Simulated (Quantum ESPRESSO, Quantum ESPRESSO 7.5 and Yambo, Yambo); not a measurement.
**SnS2 (1T monolayer): Bethe-Salpeter spectra with Yambo**

Aim: follow the lowest exciton of SnS2 (1T monolayer) as the mesh is refined.

Calculated with Quantum ESPRESSO 7.5 and Yambo 5.3.0; PBE and many-body steps on it, plane waves.

## 1. The starting structure

The cell holds 3 atoms: 1 Sn and 2 S. Its edges and angles: a = 3.705 Å, b = 3.705 Å, c = 15.000 Å, α = 90.0°, β = 90.0°, γ = 120.0°. Vacuum lies along c.

The structure was relaxed with PBE. The runs that relaxed it are not among those shown.

## 2. Empty states on the mesh, 6×6×1 mesh, 100 bands

This step: Quantum ESPRESSO 7.5; DFT, PBE, plane waves, norm-conserving pseudopotentials.

The sums over transitions need many empty states on a uniform mesh; this step solves for them.

Contents of pw.in:

```
&control
  calculation = 'nscf'
  prefix = 'x'
  outdir = 'o'
  pseudo_dir = 'pseudo'
/
&system
  ibrav = 0
  nat = 3
  ntyp = 2
  ecutwfc = 84.0
  nbnd = 100
  force_symmorphic = .true.
/
&electrons
  conv_thr = 1e-9
  electron_maxstep = 80
  diago_full_acc = .true.
  diago_thr_init = 5e-6
/
ATOMIC_SPECIES
  Sn 118.71 Sn.upf
  S 32.06 S.upf
CELL_PARAMETERS angstrom
  3.7049653777 0.0000000001 0.0000000000
  -1.8524826889 3.2085941372 0.0000000000
  0.0000000000 0.0000000000 15.0000000000
ATOMIC_POSITIONS crystal
  Sn 0.0000000000 0.0000000000 0.5000000000
  S 0.3333333333 0.6666666667 0.5986856626
  S 0.6666666667 0.3333333333 0.4013143374
K_POINTS automatic
  6 6 1 0 0 0
```

The run is started by

```bash
$ OMP_NUM_THREADS=1 mpirun -n 8 pw.x -nk 4 -in pw.in > pw.out
```

The program printed:

```text
Program PWSCF v.7.5 starts

     This program is part of the open-source Quantum ESPRESSO suite
     for quantum simulation of materials; please cite
         "P. Giannozzi et al., J. Phys.:Condens. Matter 21 395502 (2009);
         "P. Giannozzi et al., J. Phys.:Condens. Matter 29 465901 (2017);
         "P. Giannozzi et al., J. Chem. Phys. 152 154105 (2020);
     in publications or presentations arising from this work. More details at

     Atomic positions and unit cell read from directory:
     o/x.save/

     Message from routine setup:
[...]
k =-0.0000 0.3849 0.0000 ( 15634 PWs)   bands (ev):

[...]
28.5430  29.0192  29.4857  29.5088  30.2677  30.2734  30.7127  30.7939
    31.1760  31.2667  31.8669  32.2465  32.2542  32.6290  33.2187  33.5147
    33.5357  33.7320  33.7390  34.2215

          k = 0.0000-0.5774 0.0000 ( 15632 PWs)   bands (ev):

     [... further k-points ...]

     highest occupied, lowest unoccupied level (ev):    -1.4729    0.0902

     XML data file, pseudopotentials, collected wavefunctions

=------------------------------------------------------------------------------=
   JOB DONE.
=------------------------------------------------------------------------------=
```

The job ended after 11 s (8 MPI ranks of Intel Xeon 6975P-C (Granite Rapids), shared host; peak memory 1.1 GiB).

Numbers from this step:

| Property | Result |
| --- | --- |
| gap | 1.563 eV |
| k of the valence top | 0, 0.1667, 0 |
| k of the conduction bottom | 0, -0.5, 0 |
| least direct gap | 1.797 eV |
| k points computed | 7 |
| lowest point of the top converged band, above the valence top | 34.55 eV |

On this mesh the gap is 1.563 eV.

The density comes from a self-consistent run that is not shown.

## 3. Conversion and set-up

This step: Yambo 5.3.0; conversion and set-up on PBE, plane waves, norm-conserving pseudopotentials.

The states are converted to the many-body program's format and the q mesh is built.

The run is started by

```bash
$ (cd o/x.save; p2y > p2y.log; mv SAVE ../..); yambo > setup.log
```

The program printed:

```text
 Yambo, version 5.3.0

 [02] CORE Variables Setup
 =========================

  [02.01] Unit cells
  ==================

  Cell kind             :  HCP
  Atoms in the cell     :  Sn  S
  number of Sn atoms    :  1
  number of S  atoms    :  2

  List of atomic masses
  Mass of Sn    :  118.7100
  Mass of S     :  32.06000

  List of atomic coordinates    : [cc]
  Sn1       :   0.00000   0.00000  14.17295  order 1
  S1       : -0.41306E-09   4.0422       16.970      order 2
  S2       :   3.50068   2.02112  11.37561  order 3

[...]
BZ  Q-points                                      :   36

 K/Q-points units:
 rlu = crystal or reduced units; cc = cartesian coordinates; iku = interal k-units

 Q [1]          [rlu]:  0.000000  0.000000  0.000000
 Q [2]          [rlu]: -0.10724E-16  0.16667       0.0000
 Q [3]          [rlu]: -0.21447E-16  0.33333       0.0000
 Q [4]          [rlu]:  0.32171E-16 -0.50000       0.0000
 Q [5]          [rlu]:  0.166667  0.166667  0.000000
 Q [6]          [rlu]:  0.166667  0.333333  0.000000
 Q [7]          [rlu]:  0.333333  0.333333  0.000000

  [03.01] X indexes
  =================

   [03.01.01] Sigma indexes
   ========================

 [06] Game Over & Game summary
```

## 4. Screening and self-energy, 6×6×1 mesh, 100 bands, screening to 108.8 eV

G0W0 replaces the xc potential by the self-energy, built once from these orbitals. Only a window of levels is corrected, while the sums run over the empty bands that the input names.

This step: G0W0 on PBE, plane waves, norm-conserving pseudopotentials.

Contents of gw1.in:

```
HF_and_locXC
gw0
dyson
ppa
em1d
rim_cut
rim_w
RandQpts= 3000000
RandGvec= 100 RL
CUTGeo= "slab z"
RandGvecW= 9 RL
EXXRLvcs= 84 Ry
VXCRLvcs= 336 Ry
Chimod= "HARTREE"
% BndsRnXp
 1 | 100 |
%
NGsBlkXp= 8 Ry
% LongDrXp
 1 | 1 | 0 |
%
% GbndRnge
 1 | 100 |
%
DysSolver= "n"
ExtendOut
PPAPntXp= 27.21138 eV
% QPkrange
 2 | 2 | 16 | 19 |
 4 | 4 | 16 | 19 |
 1 | 1 | 16 | 19 |
%
```

The run is started by

```bash
$ OMP_NUM_THREADS=2 mpirun -n 4 yambo -F gw1.in -J gw1 -C gw1 > gw1.log
```

The program printed:

```text
 Yambo, version 5.3.0

 [02] CORE Variables Setup
 =========================

  [... cell, symmetries and grids as in the set-up ...]

  [02.05] Energies & Occupations
  ==============================

  [X] === General ===
  [X] Electronic Temperature                        :  0.000000  0.000000 [eV K]
  [X] Bosonic    Temperature                        :  0.000000  0.000000 [eV K]
  [X] Finite Temperature mode                       : no
  [X] El. density                                   :  0.19067E+24 [cm-3]
[...]
QP @ state[ 1 ] b range                          :  16  19
  QP @ state[ 2 ] K range                          :   4   4
  QP @ state[ 2 ] b range                          :  16  19
  GF energies kind                                 : Perdew, Burke & Ernzerhof(X)+Perdew, Burke & Ernzerhof(C)
  GF WF`s kind                                     : Perdew, Burke & Ernzerhof(X)+Perdew, Burke & Ernzerhof(C)
  Xs energies kind                                 : Perdew, Burke & Ernzerhof(X)+Perdew, Burke & Ernzerhof(C)
  Xs WF`s kind                                     : Perdew, Burke & Ernzerhof(X)+Perdew, Burke & Ernzerhof(C)

 [14] Game Over & Game summary
```

This step gave:

```
G0W0 gap on the points computed              : 3.117 eV
starting gap on the mesh                     : 1.563 eV
k of the valence top                         : 0, 0.1667, 0
k of the conduction bottom                   : 0, -0.5, 0
least direct G0W0 gap on the computed points : 3.400 eV
```

The gap on the mesh goes from 1.56 eV to 3.12 eV, a correction of +1.55 eV.

The gap opens by 1.554 eV; the next steps shift the empty bands rigidly by 1.603 eV, the correction at the start's least direct gap.

## 5. Empty states on the mesh, 6×6×1 mesh, 38 bands

This step: Quantum ESPRESSO 7.5; DFT, PBE, plane waves, norm-conserving pseudopotentials.

pw.in, as its differences from that of step 2:

```diff
@@ -11,3 +11,3 @@
   ecutwfc = 84.0
-  nbnd = 100
+  nbnd = 38
   force_symmorphic = .true.
```

The run is started by

```bash
$ OMP_NUM_THREADS=1 mpirun -n 8 pw.x -nk 4 -in pw.in > pw.out
```

The program printed:

```text
[banner, memory and clock lines left out]
Program PWSCF v.7.5 starts

     Atomic positions and unit cell read from directory:
     o/x.save/

     Message from routine setup:
     using ibrav=0 with symmetry is DISCOURAGED, use correct ibrav instead

     bravais-lattice index     =            0
     lattice parameter (alat)  =       7.0014  a.u.
     unit-cell volume          =    1203.3357 (a.u.)^3
     number of atoms/cell      =            3
     number of atomic types    =            2
     number of electrons       =        34.00
[...]
k =-0.0000 0.1925 0.0000 ( 15646 PWs)   bands (ev):

[...]
12.1584  12.7886  13.4326  13.7817  14.3205  14.7849

          k =-0.0000 0.3849 0.0000 ( 15634 PWs)   bands (ev):

[...]
-1.6134   0.5787   3.4547   4.8001   5.0859   5.6587   6.3029   6.9905
     8.0184   8.5405   9.2661   9.8657  10.1407  10.8155  11.5021  11.5961
    11.9045  12.1759  12.6174  13.1456  13.4451  15.1625

          k = 0.0000-0.5774 0.0000 ( 15632 PWs)   bands (ev):

     [... further k-points ...]

     highest occupied, lowest unoccupied level (ev):    -1.4729    0.0902

     XML data file, pseudopotentials, collected wavefunctions
```

It took 5.3 s on 8 MPI ranks; peak memory 0.76 GiB; 41 s of CPU time.

Numbers from this step:

```yaml
gap: 1.563 eV
k_of_the_valence_top: 0, 0.1667, 0
k_of_the_conduction_bottom: 0, -0.5, 0
least_direct_gap: 1.797 eV
k_points_computed: 7
lowest_point_of_the_top_converged_band_above_the_valence_top: 15.43 eV
```

On this mesh the gap is 1.563 eV.

## 6. Conversion and set-up

This step: Yambo 5.3.0; conversion and set-up on PBE, plane waves, norm-conserving pseudopotentials.

The run is started by

```bash
$ (cd o/x.save; p2y > p2y.log; mv SAVE ../..); yambo > setup.log
```

The program printed:

```text
 Yambo, version 5.3.0

 [02] CORE Variables Setup
 =========================

  [02.01] Unit cells
  ==================

  Cell kind             :  HCP
  Atoms in the cell     :  Sn  S
  number of Sn atoms    :  1
  number of S  atoms    :  2

  List of atomic masses
  Mass of Sn    :  118.7100
  Mass of S     :  32.06000

  List of atomic coordinates    : [cc]
  Sn1       :   0.00000   0.00000  14.17295  order 1
  S1       : -0.41306E-09   4.0422       16.970      order 2
  S2       :   3.50068   2.02112  11.37561  order 3

[...]
BZ  Q-points                                      :   36

 K/Q-points units:
 rlu = crystal or reduced units; cc = cartesian coordinates; iku = interal k-units

 Q [1]          [rlu]:  0.000000  0.000000  0.000000
 Q [2]          [rlu]: -0.10724E-16  0.16667       0.0000
 Q [3]          [rlu]: -0.21447E-16  0.33333       0.0000
 Q [4]          [rlu]:  0.32171E-16 -0.50000       0.0000
 Q [5]          [rlu]:  0.166667  0.166667  0.000000
 Q [6]          [rlu]:  0.166667  0.333333  0.000000
 Q [7]          [rlu]:  0.333333  0.333333  0.000000

  [03.01] X indexes
  =================

   [03.01.01] Sigma indexes
   ========================

 [06] Game Over & Game summary
```

(Part 1 of 5 ends here.)

[Paths, hosts, dates, memory and timing lines, banners, echoed tables and standing remarks are left out of the program output.]

[Logs are printed without paths, hosts, clocks, repeated set-up lines and the standing remarks that a program may print on its own settings, such as how far it seeks lower states.]

[Runs of the session that timed out or met a known fault of the program may be left out.]

[Hosts, paths, dates, database ids (printed as entryN), source tags and the programs' standing remarks are cut or masked in the printed files.]
